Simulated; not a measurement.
# Fe(100) / 3 layers LiF / Fe(100): current against voltage, part 3 of 3

How much leaks through the barrier in Fe(100) / 3 layers LiF / Fe(100)?

unnamed code; plane-wave DFT, PBE+D3(BJ), PAW files, collinear spin; relaxation of a short slab with its lowest layers held; PAW set soft_1 (the session's first sound run).

So far. Step 2 (Relaxation of a short slab): One spacing between layers goes from 2.90 Å at the start to 2.26 Å. The largest force component on a free atom ends at 0.030 eV/Å, under the tolerance of 0.03, after 23 steps. Step 3 (Under bias): The biased cycles converged, and the potential of a lead differs from one period to the next by at most 46 meV, within some hundredths of an eV as wanted.

### 5. The sweep with antiparallel moments

The upper electrode's moments are turned round and all else is kept, so that majority electrons of one side must enter minority states of the other.

This step: plane-wave DFT, PBE, PAW files, collinear spin; density and current solved under bias between two reservoirs (Landauer), middle relaxed in a short slab, bulk layers laid on; PAW set soft_1.

Input file input.yaml:

```yaml
crystal:
  lattice:
    - [2.8665, 0.0, 0.0]
    - [0.0, 2.8665, 0.0]
    - [0.0, 0.0, 63.9643074964]
  atoms:
    - { symbol: Fe, position: [0.5, 0.5, 0.109436032], spin: 3.0 }
    - { symbol: Fe, position: [0.0, 0.0, 0.1318430595], spin: 3.0 }
    - { symbol: Fe, position: [0.5, 0.5, 0.1542500871], spin: 3.0 }
    - { symbol: Fe, position: [0.0, 0.0, 0.1766571146], spin: 3.0 }
    - { symbol: Fe, position: [0.5, 0.5, 0.1990641422], spin: 3.0 }
    - { symbol: Fe, position: [0.0, 0.0, 0.2214711697], spin: 3.0 }
    - { symbol: Fe, position: [0.5, 0.5, 0.2438781972], spin: 3.0 }
    - { symbol: Fe, position: [0.0, 0.0, 0.2662852248], spin: 3.0 }
    - { symbol: Fe, position: [0.5, 0.5, 0.2886922523], spin: 3.0 }
    - { symbol: Fe, position: [0.0, 0.0, 0.3110992799], spin: 3.0 }
    - { symbol: Fe, position: [0.5, 0.5, 0.3335063074], spin: 3.0 }
    - { symbol: Fe, position: [0.0, 0.0, 0.355913335], spin: 3.0 }
    - { symbol: Fe, position: [0.5, 0.5, 0.3783203625], spin: 3.0 }
    - { symbol: Fe, position: [0.0, 0.0, 0.4007273901], spin: 3.0 }
    - { symbol: Fe, position: [0.5, 0.5, 0.4241562978], spin: 3.0 }
    - { symbol: Fe, position: [0.0, 0.0, 0.4447264142], spin: 3.0 }
    - { symbol: F, position: [0.0, 0.0, 0.4807938592] }
    - { symbol: Li, position: [0.5, 0.5, 0.480153059] }
    - { symbol: F, position: [0.5, 0.5, 0.5117037721] }
    - { symbol: Li, position: [0.0, 0.0, 0.5117080274] }
    - { symbol: F, position: [0.0, 0.0, 0.5425952719] }
    - { symbol: Li, position: [0.5, 0.5, 0.5433649692] }
    - { symbol: Fe, position: [0.0, 0.0, 0.5786220826], spin: -3.0 }
    - { symbol: Fe, position: [0.5, 0.5, 0.5992726099], spin: -3.0 }
    - { symbol: Fe, position: [0.0, 0.0, 0.6216796375], spin: -3.0 }
    - { symbol: Fe, position: [0.5, 0.5, 0.644086665], spin: -3.0 }
    - { symbol: Fe, position: [0.0, 0.0, 0.6664936926], spin: -3.0 }
    - { symbol: Fe, position: [0.5, 0.5, 0.6889007201], spin: -3.0 }
    - { symbol: Fe, position: [0.0, 0.0, 0.7113077477], spin: -3.0 }
    - { symbol: Fe, position: [0.5, 0.5, 0.7337147752], spin: -3.0 }
    - { symbol: Fe, position: [0.0, 0.0, 0.7561218028], spin: -3.0 }
    - { symbol: Fe, position: [0.5, 0.5, 0.7785288303], spin: -3.0 }
    - { symbol: Fe, position: [0.0, 0.0, 0.8009358578], spin: -3.0 }
    - { symbol: Fe, position: [0.5, 0.5, 0.8233428854], spin: -3.0 }
    - { symbol: Fe, position: [0.0, 0.0, 0.8457499129], spin: -3.0 }
    - { symbol: Fe, position: [0.5, 0.5, 0.8681569405], spin: -3.0 }
    - { symbol: Fe, position: [0.0, 0.0, 0.890563968], spin: -3.0 }
magnetization:
  spin_polarized: true
kpoints:
  mp_grid: { grid: [7, 7, 1] }
hamiltonian:
  xc: pbe
  pseudopotentials: { kind: paw, paw: { folder: soft_1 } }
scf:
  occupations: { method: fermi_dirac, width: 0.1 }
  max_iter: 80
output:
  current_voltage:
    leads: [[5, 7], [30, 32]]
    bias: [0.25, 0.5, 1.0]
    kmesh: [18, 18]
    de: 0.036
    electrode_ends: [15, 22]
  write_potential: true
  write_density: true
  volumetric_format: npy
```

The run is started by

```sh
dft run input.yaml --threads 4 --pin off --max-ram 15360MiB --backend cpu --events-out ev --progress --plain --runs-dir out
```

Numbers of over 12 decimals in the logs are rounded to 6 here.

Output:

```text
[...]
Crystal: 37 atoms, lattice volume = 525.583 Å³
Basis set: ecut = 420 eV, 10289 PW (Γ)
Bands: 372, of which v1, the nominal top of the filled ones, is band 263 counted from 1 (262 counted from 0)
Symmetry: 8 space group operations
[...]
k-points: 10 of 49
[...]
Starting moments: Σ|m| = 93 μB on 31 of 37 sites
[...]
SCF iter   1: F=—  HF=-141939.330766 eV  |F-HF|=—  |Δ(HF+E_count)|=         —  Δρ=6.88e-2 (↑6.88e-2 ↓6.78e-2)  dr2=1.12e2  dr2_m=1.21e1  M=2.326 μB ∫|m|=74.053 μB  β_m=0.30  ethr=3.10e-3  ⟨swp⟩=6.3  Hψ=29988  notcnv=0  defer=709
[...]
SCF iter  16: F=-141938.644148 eV  HF=-141938.644149 eV  |F-HF|=7.14e-8  |Δ(HF+E_count)|=   5.80e-8  Δρ=1.53e-6 (↑1.53e-6 ↓1.25e-6)  dr2=7.39e-8  dr2_m=1.62e-9  M=2.351 μB ∫|m|=77.179 μB  ethr=1.04e-11  ⟨swp⟩=13.2  Hψ=38908  notcnv=0
SCF 1 converged in 16 iterations: F = -141938.644148 eV  dr2 = 7.39e-8
[...]
bias +0 V, iteration  1: dr2 2.76e-1 eV, mean Fermi level 12.1365 eV
bias +0 V, iteration  2: dr2 1.45e-1 eV, mean Fermi level 12.1385 eV
bias +0 V, iteration  3: dr2 2.90e-3 eV, mean Fermi level 12.1358 eV
bias +0 V, iteration  4: dr2 5.12e-4 eV, mean Fermi level 12.1392 eV
bias +0 V, iteration  5: dr2 1.17e-3 eV, mean Fermi level 12.1381 eV
bias +0 V, iteration  6: dr2 7.74e-4 eV, mean Fermi level 12.1391 eV
bias +0 V, iteration  7: dr2 3.82e-4 eV, mean Fermi level 12.1380 eV
bias +0 V, iteration  8: dr2 9.45e-5 eV, mean Fermi level 12.1393 eV
bias +0 V, iteration  9: dr2 9.33e-5 eV, mean Fermi level 12.1389 eV
bias +0 V, iteration 10: dr2 6.52e-5 eV, mean Fermi level 12.1390 eV
bias +0 V, iteration 11: dr2 2.34e-5 eV, mean Fermi level 12.1389 eV
bias +0 V, iteration 12: dr2 5.86e-6 eV, mean Fermi level 12.1390 eV
bias +0 V, iteration 13: dr2 9.75e-7 eV, mean Fermi level 12.1388 eV
bias +0 V, iteration 14: dr2 8.48e-8 eV, mean Fermi level 12.1389 eV
bias +0.25 V, iteration  1: dr2 3.61e2 eV, mean Fermi level 12.1409 eV
bias +0.25 V, iteration  2: dr2 1.14e2 eV, mean Fermi level 12.1340 eV
bias +0.25 V, iteration  3: dr2 5.23e-1 eV, mean Fermi level 12.1346 eV
bias +0.25 V, iteration  4: dr2 2.87e-1 eV, mean Fermi level 12.1386 eV
bias +0.25 V, iteration  5: dr2 4.47e-1 eV, mean Fermi level 12.1249 eV
bias +0.25 V, iteration  6: dr2 1.00e-1 eV, mean Fermi level 12.1377 eV
bias +0.25 V, iteration  7: dr2 5.33e-1 eV, mean Fermi level 12.1291 eV
bias +0.25 V, iteration  8: dr2 2.61e-2 eV, mean Fermi level 12.1376 eV
bias +0.25 V, iteration  9: dr2 8.22e-3 eV, mean Fermi level 12.1359 eV
bias +0.25 V, iteration 10: dr2 2.48e-3 eV, mean Fermi level 12.1369 eV
bias +0.25 V, iteration 11: dr2 5.48e-3 eV, mean Fermi level 12.1366 eV
bias +0.25 V, iteration 12: dr2 1.01e-3 eV, mean Fermi level 12.1363 eV
bias +0.25 V, iteration 13: dr2 5.85e-4 eV, mean Fermi level 12.1357 eV
bias +0.25 V, iteration 14: dr2 1.22e-3 eV, mean Fermi level 12.1366 eV
bias +0.25 V, iteration 15: dr2 3.10e-4 eV, mean Fermi level 12.1361 eV
bias +0.25 V, iteration 16: dr2 6.96e-5 eV, mean Fermi level 12.1361 eV
bias +0.25 V, iteration 17: dr2 2.43e-5 eV, mean Fermi level 12.1361 eV
bias +0.25 V, iteration 18: dr2 9.72e-6 eV, mean Fermi level 12.1362 eV
bias +0.25 V, iteration 19: dr2 4.59e-6 eV, mean Fermi level 12.1361 eV
bias +0.25 V, iteration 20: dr2 5.67e-7 eV, mean Fermi level 12.1361 eV
bias +0.25 V, iteration 21: dr2 4.43e-7 eV, mean Fermi level 12.1362 eV
bias +0.25 V, iteration 22: dr2 9.64e-8 eV, mean Fermi level 12.1362 eV
bias +0.5 V, iteration  1: dr2 4.36e-6 eV, mean Fermi level 12.1334 eV
bias +0.5 V, iteration  2: dr2 2.15e-6 eV, mean Fermi level 12.1333 eV
bias +0.5 V, iteration  3: dr2 1.32e-6 eV, mean Fermi level 12.1334 eV
bias +0.5 V, iteration  4: dr2 7.11e-7 eV, mean Fermi level 12.1333 eV
bias +0.5 V, iteration  5: dr2 3.23e-7 eV, mean Fermi level 12.1333 eV
bias +0.5 V, iteration  6: dr2 2.91e-7 eV, mean Fermi level 12.1333 eV
bias +0.5 V, iteration  7: dr2 1.36e-7 eV, mean Fermi level 12.1333 eV
bias +0.5 V, iteration  8: dr2 7.61e-8 eV, mean Fermi level 12.1333 eV
bias +1 V, iteration  1: dr2 3.87e-5 eV, mean Fermi level 12.1277 eV
bias +1 V, iteration  2: dr2 5.08e-6 eV, mean Fermi level 12.1273 eV
bias +1 V, iteration  3: dr2 1.17e-5 eV, mean Fermi level 12.1273 eV
bias +1 V, iteration  4: dr2 3.82e-7 eV, mean Fermi level 12.1272 eV
bias +1 V, iteration  5: dr2 2.56e-7 eV, mean Fermi level 12.1272 eV
bias +1 V, iteration  6: dr2 1.18e-6 eV, mean Fermi level 12.1271 eV
bias +1 V, iteration  7: dr2 6.36e-8 eV, mean Fermi level 12.1271 eV
transmission: 451 of 4510 steps passed
transmission: 902 of 4510 steps passed
[...]
transmission: 4620 of 4620 steps passed
[...]
SCF converged after 16 iterations
Magnetization: 2.3508 μB (264.1754 up, 261.8246 down)
Absolute magnetization: 77.1826 μB (∫|ρ↑−ρ↓|, with the PAW one-centre terms)
[...]
Per-site moments (μB) at R_I (Å): [(2.983622, 1.024016), (2.415116, 1.024016), (2.413816, 1.024016), (2.291737, 1.024016), (2.298287, 1.024016), (2.274318, 1.024016), (2.280317, 1.024016), (2.269314, 1.024016), (2.275241, 1.024016), (2.273960, 1.024016), (2.277739, 1.024016), (2.294542, 1.024016), (2.299408, 1.024016), (2.490776, 1.024016), (2.363945, 0.996819), (2.847273, 0.951650), (0.024267, 0.815679), (-0.0019983 [...]
Free energy (F): -141938.644148 eV
[...]
Internal energy: -141937.563998 eV  (E = F + TS)
E sigma→0 (E₀):  -141938.104073 eV
Entropy (-TS):   -1.080150 eV (-29.193 meV/atom)
Fermi energy:    12.132852 eV
[...]
--- Band table (eV; the first three rows and the last of 20) ---
  k-point 0 ↑: bands = [... 259 lower, 12.0077, 12.0077, 12.0589, 12.0907, 12.1112, 12.1264, 12.1264, 12.1583, ... 105 higher]
  k-point 1 ↑: bands = [... 259 lower, 11.9756, 11.9957, 12.0429, 12.1089, 12.1119, 12.1380, 12.2135, 12.2146, ... 105 higher]
  k-point 2 ↑: bands = [... 259 lower, 11.9031, 11.9406, 12.0255, 12.0638, 12.0842, 12.1050, 12.1143, 12.2314, ... 105 higher]
  k-point 9 ↓: bands = [... 259 lower, 12.1650, 12.2072, 13.0423, 13.1567, 13.2086, 13.2863, 13.3050, 13.5521, ... 105 higher]
--- Current–voltage curve ---
[...]
electrodes : end at 28.45 and 37.01 Å
  density    : 396 bands, filled at a thermal energy of 1.000e-1 eV; current at 300 K
[...]
+0.5     3.9180e-9           2.5042e-9            3.9343e-9      2.4572e-10     +0.500           3.09e-3           45.7   8
[...]
At 0 V the conductance is 1.1781e-8 S, 1.4338e11 S/m².
```

Run time: 85 min. Hardware: 4 threads of Arm Neoverse V1, shared host; peak memory 6.3 GiB; 5.3 h of CPU time.

This step gave:

```
magnetization                             : 2.351 μB
conductance at 0 V                        : 1.43e11 S/m²
conductance at 0 V per cell               : 1.52e-4 G₀
current at 0.25 V                         : 2.41e-9 A
current at 0.5 V                          : 3.92e-9 A
current at 1 V                            : 8.63e-9 A
voltage drop at 1 V                       : 0.9995 V
I/V at the lowest positive bias, per cell : 1.25e-4 G₀
```

Cell area 8.217 Å². The current through one cell by bias:

| bias (V) | I (nA) | current ampere up (nA) | current_ampere down (nA) |
| --- | --- | --- | --- |
| 0.000 | 0 | 0 | 0 |
| 0.250 | 2.41 | 1.27 | 1.14 |
| 0.500 | 3.92 | 1.50 | 2.41 |
| 1.000 | 8.63 | 3.06 | 5.57 |

Curves for up to five of the biases; the window between the two Fermi levels is ±V/2. The transmission per spin, zone mean, spin up by energy, zero at the mean Fermi level; read off at these points:

| energy (eV) | 0 V | 0.25 V | 0.5 V | 1 V |
| --- | --- | --- | --- | --- |
| -0.792 | - | - | - | 1.2e-4 |
| -0.720 | - | - | - | 1.0e-4 |
| -0.648 | - | - | - | 1.5e-4 |
| -0.612 | - | - | - | 1.4e-4 |
| -0.540 | - | - | 3.5e-5 | 6.6e-5 |
| -0.468 | - | - | 4.9e-5 | 1.1e-4 |
| -0.396 | - | 3.6e-5 | 8.6e-5 | 1.7e-4 |
| -0.360 | - | 3.6e-5 | 6.4e-5 | 9.2e-6 |
| -0.288 | 7.4e-5 | 4.0e-5 | 5.9e-5 | 1.3e-5 |
| -0.216 | 4.9e-5 | 5.4e-5 | 7.7e-5 | 1.5e-5 |
| -0.144 | 4.3e-5 | 1.0e-4 | 8.5e-5 | 1.6e-5 |
| -0.108 | 4.2e-5 | 2.1e-4 | 1.4e-5 | 2.0e-5 |
| -0.036 | 4.2e-5 | 4.1e-4 | 2.6e-5 | 1.9e-5 |
| 0.000 | 1.0e-4 | 2.5e-4 | 1.6e-5 | 2.6e-5 |
| 0.036 | 4.6e-5 | 1.4e-5 | 1.6e-5 | 1.1e-5 |
| 0.108 | 1.4e-4 | 1.2e-5 | 1.3e-5 | 2.1e-5 |
| 0.144 | 4.0e-5 | 1.3e-5 | 1.2e-5 | 2.6e-5 |
| 0.180 | 5.6e-5 | 1.4e-5 | 1.4e-5 | 3.6e-5 |
| 0.216 | 5.3e-5 | 1.3e-5 | 1.7e-5 | 3.5e-5 |
| 0.288 | 4.3e-5 | 5.9e-5 | 9.7e-6 | 3.3e-5 |
| 0.360 | - | 3.2e-5 | 2.1e-5 | 4.2e-5 |
| 0.396 | - | 2.8e-5 | 2.6e-5 | 4.9e-5 |
| 0.468 | - | - | 3.3e-5 | 1.0e-4 |
| 0.540 | - | - | 3.5e-5 | 7.2e-5 |
| 0.612 | - | - | - | 1.1e-4 |
| 0.648 | - | - | - | 1.5e-4 |
| 0.720 | - | - | - | 2.3e-4 |
| 0.792 | - | - | - | 3.9e-4 |

Curves for up to five of the biases; the window between the two Fermi levels is ±V/2. Transmission per spin, zone mean, spin down against energy, zero at the mean Fermi level; read off at these points:

| energy (eV) | 0 V | 0.25 V | 0.5 V | 1 V |
| --- | --- | --- | --- | --- |
| -0.792 | - | - | - | 4.7e-5 |
| -0.720 | - | - | - | 5.8e-5 |
| -0.648 | - | - | - | 6.1e-5 |
| -0.540 | - | - | 1.1e-4 | 3.2e-5 |
| -0.468 | - | - | 1.3e-4 | 5.1e-5 |
| -0.396 | - | 1.6e-4 | 1.7e-4 | 5.6e-5 |
| -0.324 | - | 1.0e-4 | 1.3e-4 | 1.3e-4 |
| -0.252 | 7.1e-5 | 5.5e-5 | 1.2e-4 | 1.3e-4 |
| -0.144 | 4.3e-5 | 3.3e-5 | 4.6e-5 | 2.3e-4 |
| -0.072 | 3.9e-5 | 3.3e-5 | 1.5e-4 | 1.8e-4 |
| 0.000 | 9.9e-5 | 3.3e-5 | 1.4e-4 | 1.7e-4 |
| 0.072 | 4.0e-4 | 1.3e-4 | 1.2e-4 | 1.1e-4 |
| 0.144 | 1.5e-4 | 2.8e-4 | 1.2e-4 | 1.0e-4 |
| 0.252 | 4.8e-5 | 1.1e-4 | 1.9e-4 | 1.5e-4 |
| 0.324 | - | 3.7e-5 | 1.7e-4 | 2.0e-4 |
| 0.396 | - | 3.3e-5 | 6.8e-5 | 1.7e-4 |
| 0.468 | - | - | 4.8e-5 | 1.3e-4 |
| 0.540 | - | - | 4.4e-5 | 1.2e-4 |
| 0.648 | - | - | - | 3.1e-5 |
| 0.720 | - | - | - | 2.3e-5 |
| 0.792 | - | - | - | 1.6e-5 |

Table of open channels of the leads at 0 V, zone mean by energy, zero at the Fermi level:

| energy (eV) | channels left up | channels_left down | channels right up | channels_right down |
| --- | --- | --- | --- | --- |
| -0.288 | 2.19 | 1.19 | 1.23 | 2.19 |
| -0.252 | 2.20 | 1.13 | 1.14 | 2.20 |
| -0.216 | 2.17 | 1.12 | 1.10 | 2.17 |
| -0.180 | 2.20 | 1.04 | 1.06 | 2.20 |
| -0.144 | 2.18 | 1.03 | 1.03 | 2.18 |
| -0.108 | 2.10 | 0.994 | 0.981 | 2.10 |
| -0.072 | 2.07 | 0.969 | 0.981 | 2.06 |
| -0.036 | 2.07 | 0.858 | 0.870 | 2.06 |
| 0.000 | 1.93 | 0.883 | 0.870 | 1.93 |
| 0.036 | 1.91 | 0.870 | 0.870 | 1.91 |
| 0.072 | 1.76 | 0.815 | 0.815 | 1.76 |
| 0.108 | 1.54 | 0.796 | 0.821 | 1.54 |
| 0.144 | 1.44 | 0.846 | 0.821 | 1.44 |
| 0.180 | 1.23 | 0.883 | 0.883 | 1.23 |
| 0.216 | 1.21 | 0.907 | 0.907 | 1.21 |
| 0.252 | 1.13 | 0.858 | 0.858 | 1.13 |
| 0.288 | 1.10 | 0.895 | 0.895 | 1.10 |

Hartree potential energy less that at 0 V, planar mean against z:

| z (Å) | 0.25 V (eV) | 0.5 V (eV) | 1 V (eV) |
| --- | --- | --- | --- |
| 2.5 | 0.0561 | 0.113 | 0.228 |
| 5.0 | 0.112 | 0.225 | 0.449 |
| 7.5 | 0.122 | 0.245 | 0.488 |
| 10.0 | 0.122 | 0.245 | 0.488 |
| 12.5 | 0.122 | 0.245 | 0.488 |
| 15.0 | 0.122 | 0.244 | 0.488 |
| 17.5 | 0.122 | 0.243 | 0.486 |
| 20.0 | 0.122 | 0.244 | 0.488 |
| 22.5 | 0.122 | 0.244 | 0.488 |
| 25.0 | 0.122 | 0.244 | 0.488 |
| 27.5 | 0.122 | 0.244 | 0.488 |
| 30.0 | 0.0969 | 0.194 | 0.387 |
| 32.5 | 0.00480 | 0.00956 | 0.0188 |
| 35.0 | -0.0883 | -0.177 | -0.354 |
| 37.5 | -0.128 | -0.256 | -0.513 |
| 40.0 | -0.128 | -0.256 | -0.512 |
| 42.5 | -0.128 | -0.256 | -0.512 |
| 45.0 | -0.128 | -0.256 | -0.512 |
| 47.5 | -0.128 | -0.256 | -0.511 |
| 50.0 | -0.128 | -0.256 | -0.512 |
| 52.5 | -0.128 | -0.256 | -0.512 |
| 55.0 | -0.128 | -0.256 | -0.511 |
| 57.5 | -0.129 | -0.258 | -0.516 |
| 60.0 | -0.0976 | -0.195 | -0.387 |
| 62.5 | -0.0388 | -0.0771 | -0.151 |

The conductance at 0 V is 1.4e11 S/m², 49 % under the 2.8e11 S/m² of the last finished run.

### 6. Differences of the sweep

This step: plane-wave DFT, PBE, PAW files, collinear spin; density and current solved under bias between two reservoirs (Landauer), differences of the sweep; PAW set soft_1.

dI/dV by differences against bias:

| bias (V) | dI/dV by differences (G0 a cell) |
| --- | --- |
| 0.125 | 1.2e-4 |
| 0.375 | 7.8e-5 |
| 0.750 | 1.2e-4 |

### 7. Magnetoresistance at zero bias

This step: plane-wave DFT, PBE, PAW files, collinear spin; density and current solved under bias between two reservoirs (Landauer), middle relaxed in a short slab, bulk layers laid on; (parallel - antiparallel) / antiparallel; PAW set soft_1.

This step gave:

* parallel: 2.83e11
* antiparallel: 1.43e11
* tunnel magnetoresistance: 97.54 %

The parallel state passes 1.98 times what the antiparallel one does.

### 8. Magnetoresistance at 0.5 V

This step gave:

* parallel: 4.43e-9
* antiparallel: 3.92e-9
* tunnel magnetoresistance: 12.96 %

The parallel state passes 1.13 times what the antiparallel one does.

### 9. Magnetoresistance at 1 V

This step gave:

* parallel: 8.13e-9
* antiparallel: 8.63e-9
* tunnel magnetoresistance: -5.762 %

The parallel state passes 0.942 times what the antiparallel one does.

### 10. What came out

| Quantity | Value |
| --- | --- |
| conductance at 0 V, parallel moments | 2.8e11 S/m² |
| current density at 0.25 V, parallel moments | 3.09e10 A/m² |
| current density at 0.5 V, parallel moments | 5.39e10 A/m² |
| current density at 1 V, parallel moments | 9.90e10 A/m² |
| voltage drop at 1 V, parallel moments | 0.999 V |
| tunnel magnetoresistance (at zero bias) | 97.5 % |
| tunnel magnetoresistance (of the current at 0.5 V) | 13.0 % |
| tunnel magnetoresistance (of the current at 1 V) | -5.76 % |

**Reading.** With parallel moments the junction passes 9.9e10 A/m² at 1 V and has a conductance of 2.8e11 S/m² at 0 V; the magnetoresistance at zero bias is 98 %. With 3.0e-4 G0 per surface cell the junction is in the tunnelling regime. 99.9 % of the bias falls between the cuts in the two leads at 1 V, the rest at the reservoirs. I/V changes by a factor of 0.80 from 0.25 to 1 V: the curve is sublinear. The conductance at 0 V is 2.3 times I/V at 0.25 V: the 0 V transmission averaged over ±0.125 eV is 2.9e-4; the step from there to 1.3e-4 is the change of the transmission under bias. The program's estimate of what unresolved edges and levels may hide is 0.36 times the current at worst; it passes a fifth at 0.5 and 1 V, so those currents, and ratios taken from them, are uncertain by as much. On every other k-point the current of the parallel run differs by up to 28 % (at 0.25 V), so the mesh isn't converged. On every other k-point the current of the antiparallel run differs by up to 36 % (at 0.25 V), so the mesh isn't converged. There the estimate for unresolved edges and levels reaches 0.35 times the current. The magnetoresistance goes from 98 % at zero bias to -5.8 % at the largest bias, changing sign. Spin flips, magnons and disorder, which lower it in experiments, are absent. A semilocal functional makes the barrier's gap too small, which is expected to leave the current too high. One magnetic start was tried for each arrangement, and the two spins conduct in parallel without mixing. The LiF is strained by 0.69 % in plane.

[Logs are printed without paths, hosts, clocks, repeated set-up lines and the standing remarks that a program may print on its own settings, such as how far it seeks lower states.]

[Hosts, paths, dates, database ids (printed as entryN), source tags and the programs' standing remarks are cut or masked in the printed files.]
